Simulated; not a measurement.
**Mo(100) film, 3 layers, adrow C: surface scattering**

How does Mo(100) film, 3 layers, adrow C scatter electrons that run along the film?

Method: plane-wave DFT, PBE, PAW files; relaxation of the atoms about the surface defect; PAW set soft_1, in the first sound run; inputs show where later runs differ.

### Step 1. Set-up

The cell holds 37 atoms: 36 Mo and 1 C. Cell: a = 15.720 Å, b = 3.147 Å, c = 37.764 Å, α = 90.0°, β = 90.0°, γ = 90.0°. It derives from Mo. Vacuum lies along a. The structure's axis is c.

### Step 2. Relaxing about the defect

The neighbours of the defect are let go while the lead's layers stay on their sites, since a lead must repeat to 0.01 Å.

input.yaml

```yaml
crystal:
  lattice:
    - [15.7205, 0.0, 0.0]
    - [0.0, 3.147, 0.0]
    - [0.0, 0.0, 37.764]
  atoms:
    - { symbol: Mo, position: [0.2862504373, 0.0, 0.0] }
    - { symbol: Mo, position: [0.3863426736, 0.5, 0.0416666667] }
    - { symbol: Mo, position: [0.4864349098, 0.0, 0.0] }
    - { symbol: Mo, position: [0.2862504373, 0.0, 0.0833333333] }
    - { symbol: Mo, position: [0.3863426736, 0.5, 0.125] }
    - { symbol: Mo, position: [0.4864349098, 0.0, 0.0833333333] }
    - { symbol: Mo, position: [0.2862504373, 0.0, 0.1666666667] }
    - { symbol: Mo, position: [0.3863426736, 0.5, 0.2083333333] }
    - { symbol: Mo, position: [0.4864349098, 0.0, 0.1666666667] }
    - { symbol: Mo, position: [0.2862504373, 0.0, 0.25] }
    - { symbol: Mo, position: [0.3863426736, 0.5, 0.2916666667] }
    - { symbol: Mo, position: [0.4864349098, 0.0, 0.25] }
    - { symbol: Mo, position: [0.2862504373, 0.0, 0.3333333333] }
    - { symbol: Mo, position: [0.3863426736, 0.5, 0.375] }
    - { symbol: Mo, position: [0.4864349098, 0.0, 0.3333333333] }
    - { symbol: Mo, position: [0.2862504373, 0.0, 0.4166666667] }
    - { symbol: Mo, position: [0.3863426736, 0.5, 0.4583333333] }
    - { symbol: Mo, position: [0.4864349098, 0.0, 0.4166666667] }
    - { symbol: Mo, position: [0.2862504373, 0.0, 0.5] }
    - { symbol: Mo, position: [0.3863426736, 0.5, 0.5416666667] }
    - { symbol: Mo, position: [0.4864349098, 0.0, 0.5] }
    - { symbol: Mo, position: [0.2862504373, 0.0, 0.5833333333] }
    - { symbol: Mo, position: [0.3863426736, 0.5, 0.625] }
    - { symbol: Mo, position: [0.4864349098, 0.0, 0.5833333333] }
    - { symbol: Mo, position: [0.2862504373, 0.0, 0.6666666667] }
    - { symbol: Mo, position: [0.3863426736, 0.5, 0.7083333333] }
    - { symbol: Mo, position: [0.4864349098, 0.0, 0.6666666667] }
    - { symbol: Mo, position: [0.2862504373, 0.0, 0.75] }
    - { symbol: Mo, position: [0.3863426736, 0.5, 0.7916666667] }
    - { symbol: Mo, position: [0.4864349098, 0.0, 0.75] }
    - { symbol: Mo, position: [0.2862504373, 0.0, 0.8333333333] }
    - { symbol: Mo, position: [0.3863426736, 0.5, 0.875] }
    - { symbol: Mo, position: [0.4864349098, 0.0, 0.8333333333] }
    - { symbol: Mo, position: [0.2862504373, 0.0, 0.9166666667] }
    - { symbol: Mo, position: [0.3863426736, 0.5, 0.9583333333] }
    - { symbol: Mo, position: [0.4864349098, 0.0, 0.9166666667] }
    - { symbol: C, position: [0.5314148266, 0.5, 0.4583333333] }
kpoints:
  mp_grid: { grid: [1, 7, 1] }
hamiltonian:
  xc: pbe
  pseudopotentials: { kind: paw, paw: { folder: soft_1 } }
scf:
  occupations: { method: fermi_dirac, width: 0.1 }
relax:
  f_tol: 0.03
  max_steps: 40
  constraints:
    - { sites: [0, 1, 2, 3, 4, 5, 6, 7, 8, 9, 10, 11, 12, 15, 18, 21, 24, 25, 27, 28, 29, 30, 31, 32, 33, 34, 35] }
```

Launch:

```console
> dft run input.yaml --threads 8 --pin off --max-ram 15360MiB --backend cpu --events-out ev --progress --plain --runs-dir out
```

Numbers of over 12 decimals in the logs are rounded to 6 here.

The log of the run:

```text
Warning: crystal.symmetry: narrowed to the stabiliser of the relax constraints — unitary ops 4 → 2; lowered at sites 10, 11, 22, 26 (the operations that carried what is held of a site onto what its image site leaves free; the constrained walk keeps no symmetry that its constraints do not admit)
Engine: dft, x86_64-unknown-linux-gnu
Pseudopotentials: kind: paw
Pseudopotential: Mo, paw, valence charge 14, recommended cutoff 420 eV (normal), soft_1/Mo.paw
Pseudopotential: C, paw, valence charge 4, recommended cutoff 420 eV (normal), soft_1/C.paw
Functional definition: PBE
  parameter kappa = 0.804
  parameter beta = 0.066725
  exchange = pbe_x(kappa = kappa, mu = beta*pi^2/3)
  correlation = pbe_c(beta = beta)
Crystal: 37 atoms, lattice volume = 1868.276 Å³
Basis set: ecut = 420 eV, 36609 PW (Γ), exchange–correlation on 216×48×512 points (8 copies of the dense FFT grid, shifted against one another)
Bands: 305, of which v1, the nominal top of the filled ones, is band 254 counted from 1 (253 counted from 0)
Symmetry: 2 space group operations
k-points: 4 of 7
Non-local potential: Mo, projectors of the file, l = 0: 3, l = 1: 2, l = 2: 2, l = 3: 1
Non-local potential: C, projectors of the file, l = 0: 2, l = 1: 2, l = 2: 1
PAW form: soft (Blöchl's): semilocal exchange-correlation on the pseudo side does not see the compensation charge
PAW one-centre angular grid: Mo, 590 points (default); XC on 64 Gauss nodes
PAW one-centre angular grid: C, 110 points (default); XC on 64 Gauss nodes
Initial density: superposition of atomic densities (neutral atoms: chi_scale 0, normalization atom)
Initial wavefunctions: pseudopotential atomic-orbital guess
Functional: x = pbe(κ = 0.804, μ = 0.219515), c = pbe(β = 0.066725)
SCF iter   1: F=—  HF=-178657.270396 eV  |F-HF|=—  |Δ(HF+E_count)|=         —  Δρ=6.26e-2  dr2=2.17e2  ethr=3.10e-3  ⟨swp⟩=10.2  Hψ=6097  notcnv=0
preconditioner: auto → LDOS  [metal: Δε(μ)=0.010 eV  Ē_g=3.924 eV  σ=0.100 eV  W_gap=0.03  n_scr=310 (ndim 8)  ℏωp=12.7 eV  f_vac=0.543  D(μ)=64.13/eV (n_scr^D=502)  β→1.0]
SCF iter   2: F=—  HF=-178630.116648 eV  |F-HF|=—  |Δ(HF+E_count)|=    2.72e1  Δρ=4.41e-2  dr2=8.39e1  ethr=3.10e-3  ⟨swp⟩=6.2  Hψ=3822  notcnv=0
SCF iter   3: F=—  HF=-178618.495870 eV  |F-HF|=—  |Δ(HF+E_count)|=    1.16e1  Δρ=8.85e-3  dr2=4.47e0  ethr=3.10e-3  ⟨swp⟩=3.5  Hψ=3124  notcnv=0
SCF iter   4: F=—  HF=-178617.979807 eV  |F-HF|=—  |Δ(HF+E_count)|=   5.16e-1  Δρ=2.76e-3  dr2=2.11e-1  ethr=8.79e-4  ⟨swp⟩=2.0  Hψ=2048  notcnv=0
SCF iter   5: F=—  HF=-178617.970445 eV  |F-HF|=—  |Δ(HF+E_count)|=   9.36e-3  Δρ=1.01e-3  dr2=3.53e-2  ethr=4.15e-5  ⟨swp⟩=3.0  Hψ=2454  notcnv=0
SCF iter   6: F=—  HF=-178617.974610 eV  |F-HF|=—  |Δ(HF+E_count)|=   4.16e-3  Δρ=4.69e-4  dr2=1.06e-2  ethr=6.95e-6  ⟨swp⟩=2.8  Hψ=2191  notcnv=0
SCF iter   7: F=—  HF=-178617.976839 eV  |F-HF|=—  |Δ(HF+E_count)|=   2.23e-3  Δρ=1.29e-4  dr2=8.67e-4  ethr=2.09e-6  ⟨swp⟩=2.2  Hψ=1756  notcnv=0
SCF iter   8: F=—  HF=-178617.977128 eV  |F-HF|=—  |Δ(HF+E_count)|=   2.89e-4  Δρ=6.91e-5  dr2=3.32e-4  ethr=1.71e-7  ⟨swp⟩=3.0  Hψ=1901  notcnv=0
SCF iter   9: F=—  HF=-178617.977139 eV  |F-HF|=—  |Δ(HF+E_count)|=   1.06e-5  Δρ=2.83e-5  dr2=4.06e-5  ethr=6.53e-8  ⟨swp⟩=2.0  Hψ=1731  notcnv=0
SCF iter  10: F=-178617.977139 eV  HF=-178617.977140 eV  |F-HF|=5.67e-7  |Δ(HF+E_count)|=   1.37e-6  Δρ=1.11e-5  dr2=4.85e-6  ethr=4.43e-9  ⟨swp⟩=5.0  Hψ=3961  notcnv=0
SCF 1 converged in 10 iterations: F = -178617.977139 eV  dr2 = 4.85e-6
  greatest PAW one-centre occupation: 0.999 electrons in one spin orbital (limit 2), on the Mo atom at site 16 (counted from 0), in its partial waves of l = 0
relax step   1: F+E_penalty+E_count = -178617.97713936 eV  Δ(F+E_penalty+E_count) = +0.000e0 eV  max|allowed force component| = 1.994e0 eV/Å  Δτ_max = 0.0000 Å  (10 SCF iters, dr2 threshold 2.25e-5 eV, accepted)
Initial density: handed on by an earlier stage of this run
Initial wavefunctions: those handed on with the density
iter 1 solved again at ethr=1.63e-3 eV; its pass at ethr=3.10e-3 eV (dr2=8.30e0 eV) is discarded
SCF iter   1: F=—  HF=-178619.536972 eV  |F-HF|=—  |Δ(HF+E_count)|=         —  Δρ=1.03e-2  dr2=7.89e0  ethr=1.63e-3  ⟨swp⟩=1.5  Hψ=3922  notcnv=0
preconditioner: auto → LDOS  [metal: Δε(μ)=0.008 eV  Ē_g=3.268 eV  σ=0.100 eV  W_gap=0.02  n_scr=310 (ndim 8)  ℏωp=12.7 eV  f_vac=0.555  D(μ)=62.89/eV (n_scr^D=486)  β→1.0]
SCF iter   2: F=—  HF=-178619.265750 eV  |F-HF|=—  |Δ(HF+E_count)|=   2.71e-1  Δρ=4.53e-3  dr2=8.89e-1  ethr=1.55e-3  ⟨swp⟩=2.8  Hψ=1879  notcnv=0
SCF iter   3: F=—  HF=-178619.192010 eV  |F-HF|=—  |Δ(HF+E_count)|=   7.37e-2  Δρ=2.53e-3  dr2=2.89e-1  ethr=1.75e-4  ⟨swp⟩=3.0  Hψ=2703  notcnv=0
SCF iter   4: F=—  HF=-178619.161260 eV  |F-HF|=—  |Δ(HF+E_count)|=   3.08e-2  Δρ=7.92e-4  dr2=2.75e-2  ethr=5.69e-5  ⟨swp⟩=2.0  Hψ=1692  notcnv=0
SCF iter   5: F=—  HF=-178619.160684 eV  |F-HF|=—  |Δ(HF+E_count)|=   5.76e-4  Δρ=2.20e-4  dr2=3.17e-3  ethr=5.41e-6  ⟨swp⟩=2.0  Hψ=1712  notcnv=0
SCF iter   6: F=—  HF=-178619.160539 eV  |F-HF|=—  |Δ(HF+E_count)|=   1.46e-4  Δρ=6.93e-5  dr2=2.38e-4  ethr=6.23e-7  ⟨swp⟩=2.2  Hψ=1695  notcnv=0
SCF iter   7: F=-178619.160533 eV  HF=-178619.160539 eV  |F-HF|=6.26e-6  |Δ(HF+E_count)|=   2.48e-7  Δρ=1.89e-5  dr2=1.91e-5  ethr=1.97e-8  ⟨swp⟩=3.2  Hψ=4690  notcnv=0
SCF 2 converged in 7 iterations: F = -178619.160533 eV  dr2 = 1.91e-5
relax step   2: F+E_penalty+E_count = -178619.16053276 eV  Δ(F+E_penalty+E_count) = -1.183e0 eV  max|allowed force component| = 9.972e-1 eV/Å  Δτ_max = 0.1949 Å  (7 SCF iters, dr2 threshold 1.00e-4 eV, accepted)
iter 1 solved again at ethr=6.74e-4 eV; its pass at ethr=3.10e-3 eV (dr2=3.42e0 eV) is discarded
SCF iter   1: F=—  HF=-178619.530532 eV  |F-HF|=—  |Δ(HF+E_count)|=         —  Δρ=6.26e-3  dr2=3.86e0  ethr=6.74e-4  ⟨swp⟩=1.8  Hψ=3690  notcnv=0
eigensolver tolerance schedule calibrated: the retry pair's looser diagonalisation under-reported the residual by θ = 0.11 (0.17/decade); ethr = c·dr2/N_el runs at the constant in force after the calibration composes with the one it found (an armed cap, an earlier calibration), c = 3.4e-2
preconditioner: auto → LDOS  [metal: Δε(μ)=0.006 eV  Ē_g=3.290 eV  σ=0.100 eV  W_gap=0.01  n_scr=310 (ndim 8)  ℏωp=12.7 eV  f_vac=0.556  D(μ)=63.75/eV (n_scr^D=498)  β→1.0]
SCF iter   2: F=—  HF=-178619.413093 eV  |F-HF|=—  |Δ(HF+E_count)|=   1.17e-1  Δρ=2.63e-3  dr2=2.76e-1  ethr=2.57e-4  ⟨swp⟩=3.2  Hψ=2456  notcnv=0
SCF iter   3: F=—  HF=-178619.386483 eV  |F-HF|=—  |Δ(HF+E_count)|=   2.66e-2  Δρ=1.66e-3  dr2=1.16e-1  ethr=1.84e-5  ⟨swp⟩=3.2  Hψ=2932  notcnv=0
[...]
relax step   3: F+E_penalty+E_count = -178619.36785195 eV  Δ(F+E_penalty+E_count) = -2.073e-1 eV  max|allowed force component| = 6.926e-1 eV/Å  Δτ_max = 0.1955 Å  (7 SCF iters, dr2 threshold 6.21e-5 eV, accepted)
[...]
relax step   4: F+E_penalty+E_count = -178619.37970202 eV  Δ(F+E_penalty+E_count) = -1.185e-2 eV  max|allowed force component| = 3.248e-1 eV/Å  Δτ_max = 0.0555 Å  (5 SCF iters, dr2 threshold 1.00e-4 eV, accepted)
[...]
relax step   5: F+E_penalty+E_count = -178619.39112233 eV  Δ(F+E_penalty+E_count) = -1.142e-2 eV  max|allowed force component| = 4.751e-2 eV/Å  Δτ_max = 0.0365 Å  (6 SCF iters, dr2 threshold 2.32e-5 eV, accepted)
[...]
relax step   6: F+E_penalty+E_count = -178619.39148134 eV  Δ(F+E_penalty+E_count) = -3.590e-4 eV  max|allowed force component| = 6.375e-2 eV/Å  Δτ_max = 0.0322 Å  (8 SCF iters, accepted)
SCF iter   1: F=—  HF=-178619.390226 eV  |F-HF|=—  |Δ(HF+E_count)|=         —  Δρ=4.03e-4  dr2=1.64e-2  ethr=1.52e-5  ⟨swp⟩=2.0  Hψ=1949  notcnv=0
preconditioner: auto → LDOS  [metal: Δε(μ)=0.008 eV  Ē_g=3.284 eV  σ=0.100 eV  W_gap=0.02  n_scr=310 (ndim 8)  ℏωp=12.7 eV  f_vac=0.556  D(μ)=63.55/eV (n_scr^D=498)  β→1.0]
SCF iter   2: F=—  HF=-178619.389816 eV  |F-HF|=—  |Δ(HF+E_count)|=   4.11e-4  Δρ=1.97e-4  dr2=1.31e-3  ethr=3.24e-6  ⟨swp⟩=2.0  Hψ=1832  notcnv=0
SCF iter   3: F=—  HF=-178619.389665 eV  |F-HF|=—  |Δ(HF+E_count)|=   1.51e-4  Δρ=8.57e-5  dr2=3.38e-4  ethr=2.58e-7  ⟨swp⟩=3.0  Hψ=2543  notcnv=0
SCF iter   4: F=—  HF=-178619.389605 eV  |F-HF|=—  |Δ(HF+E_count)|=   6.04e-5  Δρ=2.06e-5  dr2=1.68e-5  ethr=6.66e-8  ⟨swp⟩=2.0  Hψ=1679  notcnv=0
SCF iter   5: F=—  HF=-178619.392283 eV  |F-HF|=—  |Δ(HF+E_count)|=   2.68e-3  Δρ=5.33e-6  dr2=1.79e-6  ethr=3.31e-9  ⟨swp⟩=3.0  Hψ=2331  notcnv=0
SCF iter   6: F=—  HF=-178619.392283 eV  |F-HF|=—  |Δ(HF+E_count)|=   1.53e-8  Δρ=1.86e-6  dr2=1.48e-7  ethr=3.53e-10  ⟨swp⟩=2.0  Hψ=1748  notcnv=0
SCF iter   7: F=-178619.392283 eV  HF=-178619.392283 eV  |F-HF|=6.46e-9  |Δ(HF+E_count)|=   3.28e-8  Δρ=5.93e-7  dr2=1.63e-8  ethr=1.97e-11  ⟨swp⟩=5.0  Hψ=4113  notcnv=0
SCF 7 converged in 7 iterations: F = -178619.392283 eV  dr2 = 1.63e-8
relax step   7: F+E_penalty+E_count = -178619.39228266 eV  Δ(F+E_penalty+E_count) = -8.013e-4 eV  max|allowed force component| = 2.191e-2 eV/Å  Δτ_max = 0.0126 Å  (7 SCF iters, accepted)
SCF converged after 7 iterations
Free energy (F): -178619.392283 eV
Harris-Foulkes:  -178619.392283 eV  (|F-HF|=6.46e-9)
Internal energy: -178617.374902 eV  (E = F + TS)
E sigma→0 (E₀):  -178618.383592 eV
Entropy (-TS):   -2.017381 eV (-54.524 meV/atom)
Fermi energy:    3.708998 eV
--- Per-component energies (eV) ---
  E_band       = -10605.209247
  E_kinetic    = 15177.157659
  E_local      = -288742.325873  (includes V_loc(G=0)·N_el)
  E_nonlocal   = 5419.253513
  E_hartree    = 135589.355316
  E_xc         = -6314.400995
  E_vxc        = -7862.880151  (∫ρ·V_xc dr)
  E_paw        = -115737.434050  (= ΣΔE_a)
  E_vpaw       = -5775.146446  (= ΣTr[D̂ρ^β])
  E_aug_tail   = 0.001782  (compensation charges beyond the density's cutoff)
  E_ewald      = 75991.017747
  E_smearing   = -2.017381  (= −TS)
  E_closure    = -0.000000  (closes the sum)
  Σ components = -178619.392283   (vs F -178619.392283, Δ=0.00e0)
--- Forces (eV/Å), atoms counted from 1 ---
  atom   1  Mo     1.28757884     0.00000000     0.00535981
  atom   2  Mo     0.00614555     0.00000000     0.01119486
  atom   3  Mo    -1.29302663     0.00000000    -0.00879074
  atom   4  Mo     1.30041191     0.00000000    -0.00830401
  atom   5  Mo    -0.01056286     0.00000000     0.01859492
  atom   6  Mo    -1.29791820     0.00000000    -0.00281019
  atom   7  Mo     1.27677503     0.00000000    -0.01837006
  atom   8  Mo     0.04286599     0.00000000     0.06787980
  atom   9  Mo    -1.30647137     0.00000000     0.01337098
  atom  10  Mo     1.26603802     0.00000000    -0.09978869
  atom  11  Mo    -0.24217051     0.00000000    -0.32831091
  atom  12  Mo    -1.29674070     0.00000000    -0.21542283
  atom  13  Mo     0.36366112     0.00000000    -0.33370123
  atom  14  Mo     0.00545783     0.00000000     0.00055875
  atom  15  Mo     0.00549649     0.00000000     0.00021689
  atom  16  Mo    -0.10921680     0.00000000    -0.89989820
  atom  17  Mo     0.00285735     0.00000000     0.00596073
  atom  18  Mo    -0.00660931     0.00000000    -0.02190670
  atom  19  Mo    -0.09224377     0.00000000     0.84702030
  atom  20  Mo     0.01427651     0.00000000    -0.00216036
  atom  21  Mo    -0.00698490     0.00000000     0.01863902
  atom  22  Mo     0.04963624     0.00000000     0.17127206
  atom  23  Mo    -0.01330076     0.00000000    -0.01139047
  atom  24  Mo    -0.01086133     0.00000000     0.00311468
  atom  25  Mo     0.46760405     0.00000000     0.18607730
  atom  26  Mo    -0.35352926     0.00000000     0.34677579
  atom  27  Mo    -0.00402832     0.00000000     0.02053229
  atom  28  Mo     1.18710937     0.00000000     0.17403557
  atom  29  Mo    -0.00130386     0.00000000    -0.03609870
  atom  30  Mo    -1.20529919     0.00000000     0.10493316
  atom  31  Mo     1.27252417     0.00000000    -0.00272606
  atom  32  Mo     0.00050330     0.00000000    -0.02067106
  atom  33  Mo    -1.31144531     0.00000000     0.00891391
  atom  34  Mo     1.29920908     0.00000000    -0.00092374
  atom  35  Mo     0.00885922     0.00000000    -0.00457780
  atom  36  Mo    -1.29184206     0.00000000     0.01609255
  atom  37  C     -0.00351578     0.00000000    -0.00468687
  max |Σ_I F_I| component: 6.08e-5 eV/Å
--- Relaxed structure (7 steps of the walk, 7 accepted, 0 SCFs on fresh bases) ---
  F+E_penalty+E_count = -178619.39228266 eV   max|allowed force component| = 2.191e-2 eV/Å
  atoms:
    - { symbol: Mo, position: [0.2862504373, 0.0, -1.6666661200547782e-11] }
    - { symbol: Mo, position: [0.3863426736, 0.5, 0.041667] }
    - { symbol: Mo, position: [0.4864349098, 0.0, -1.6666661200547782e-11] }
    - { symbol: Mo, position: [0.2862504373, 0.0, 0.083333] }
    - { symbol: Mo, position: [0.3863426736, 0.5, 0.125000] }
    - { symbol: Mo, position: [0.4864349098, 0.0, 0.083333] }
    - { symbol: Mo, position: [0.2862504373, 0.0, 0.166667] }
    - { symbol: Mo, position: [0.3863426736, 0.5, 0.208333] }
    - { symbol: Mo, position: [0.4864349098, 0.0, 0.166667] }
    - { symbol: Mo, position: [0.2862504373, 0.0, 0.250000] }
    - { symbol: Mo, position: [0.3863426736, 0.5, 0.291667] }
    - { symbol: Mo, position: [0.4864349098, 0.0, 0.250000] }
    - { symbol: Mo, position: [0.2862504373, 0.0, 0.333333] }
    - { symbol: Mo, position: [0.377909, 0.5, 0.374549] }
    - { symbol: Mo, position: [0.473080, 0.0, 0.334740] }
    - { symbol: Mo, position: [0.2862504373, 0.0, 0.416667] }
    - { symbol: Mo, position: [0.365591, 0.5, 0.458304] }
    - { symbol: Mo, position: [0.478451, 0.0, 0.420816] }
    - { symbol: Mo, position: [0.2862504373, 0.0, 0.500000] }
    - { symbol: Mo, position: [0.378503, 0.5, 0.541837] }
    - { symbol: Mo, position: [0.478937, 0.0, 0.495516] }
    - { symbol: Mo, position: [0.2862504373, 0.0, 0.583333] }
    - { symbol: Mo, position: [0.379447, 0.5, 0.625164] }
    - { symbol: Mo, position: [0.471026, 0.0, 0.581565] }
    - { symbol: Mo, position: [0.2862504373, 0.0, 0.666667] }
    - { symbol: Mo, position: [0.3863426736, 0.5, 0.708333] }
    - { symbol: Mo, position: [0.474241, 0.0, 0.667478] }
    - { symbol: Mo, position: [0.2862504373, 0.0, 0.750000] }
    - { symbol: Mo, position: [0.3863426736, 0.5, 0.791667] }
    - { symbol: Mo, position: [0.4864349098, 0.0, 0.750000] }
    - { symbol: Mo, position: [0.2862504373, 0.0, 0.833333] }
    - { symbol: Mo, position: [0.3863426736, 0.5, 0.875000] }
    - { symbol: Mo, position: [0.4864349098, 0.0, 0.833333] }
    - { symbol: Mo, position: [0.2862504373, 0.0, 0.916667] }
    - { symbol: Mo, position: [0.3863426736, 0.5, 0.958333] }
    - { symbol: Mo, position: [0.4864349098, 0.0, 0.916667] }
    - { symbol: C, position: [0.505520, 0.5, 0.458174] }
```

Elapsed: 4.4 min, on 8 threads of Intel Xeon at 2.70GHz, shared host; peak memory 8.6 GiB; 32 min of CPU time.

Relaxation path:

| step | energy less that of the first step (eV) | largest force component (eV/Å) |
| --- | --- | --- |
| 1 | 0.0000 | 1.9937 |
| 2 | -1.1834 | 0.9972 |
| 3 | -1.3907 | 0.6926 |
| 4 | -1.4026 | 0.3248 |
| 5 | -1.4140 | 0.0475 |
| 6 | -1.4143 | 0.0637 |
| 7 | -1.4151 | 0.0219 |

The atoms that moved most (Å):

```csv
atom,dx,dy,dz,length
C37,-0.407,0.000,-0.006,0.407
Mo17,-0.326,0.000,-0.001,0.326
Mo24,-0.242,0.000,-0.067,0.251
Mo15,-0.210,0.000,0.053,0.217
Mo21,-0.118,0.000,-0.169,0.206
Mo18,-0.126,0.000,0.157,0.201
Mo27,-0.192,0.000,0.031,0.194
Mo14,-0.133,0.000,-0.017,0.134
```

Numbers from this step:

```
free energy             : -178619.3923 eV
energy at zero smearing : -178618.3836 eV
Fermi energy            : 3.709 eV
```

The largest force component on a free atom ends at 0.022 eV/Å, under the tolerance of 0.03, after 7 steps.

(Part 1 of 2 ends here.)

[Logs are printed without paths, hosts, clocks, repeated set-up lines and the standing remarks that a program may print on its own settings, such as how far it seeks lower states.]

[Hosts, paths, dates, database ids (printed as entryN), source tags and the programs' standing remarks are cut or masked in the printed files.]
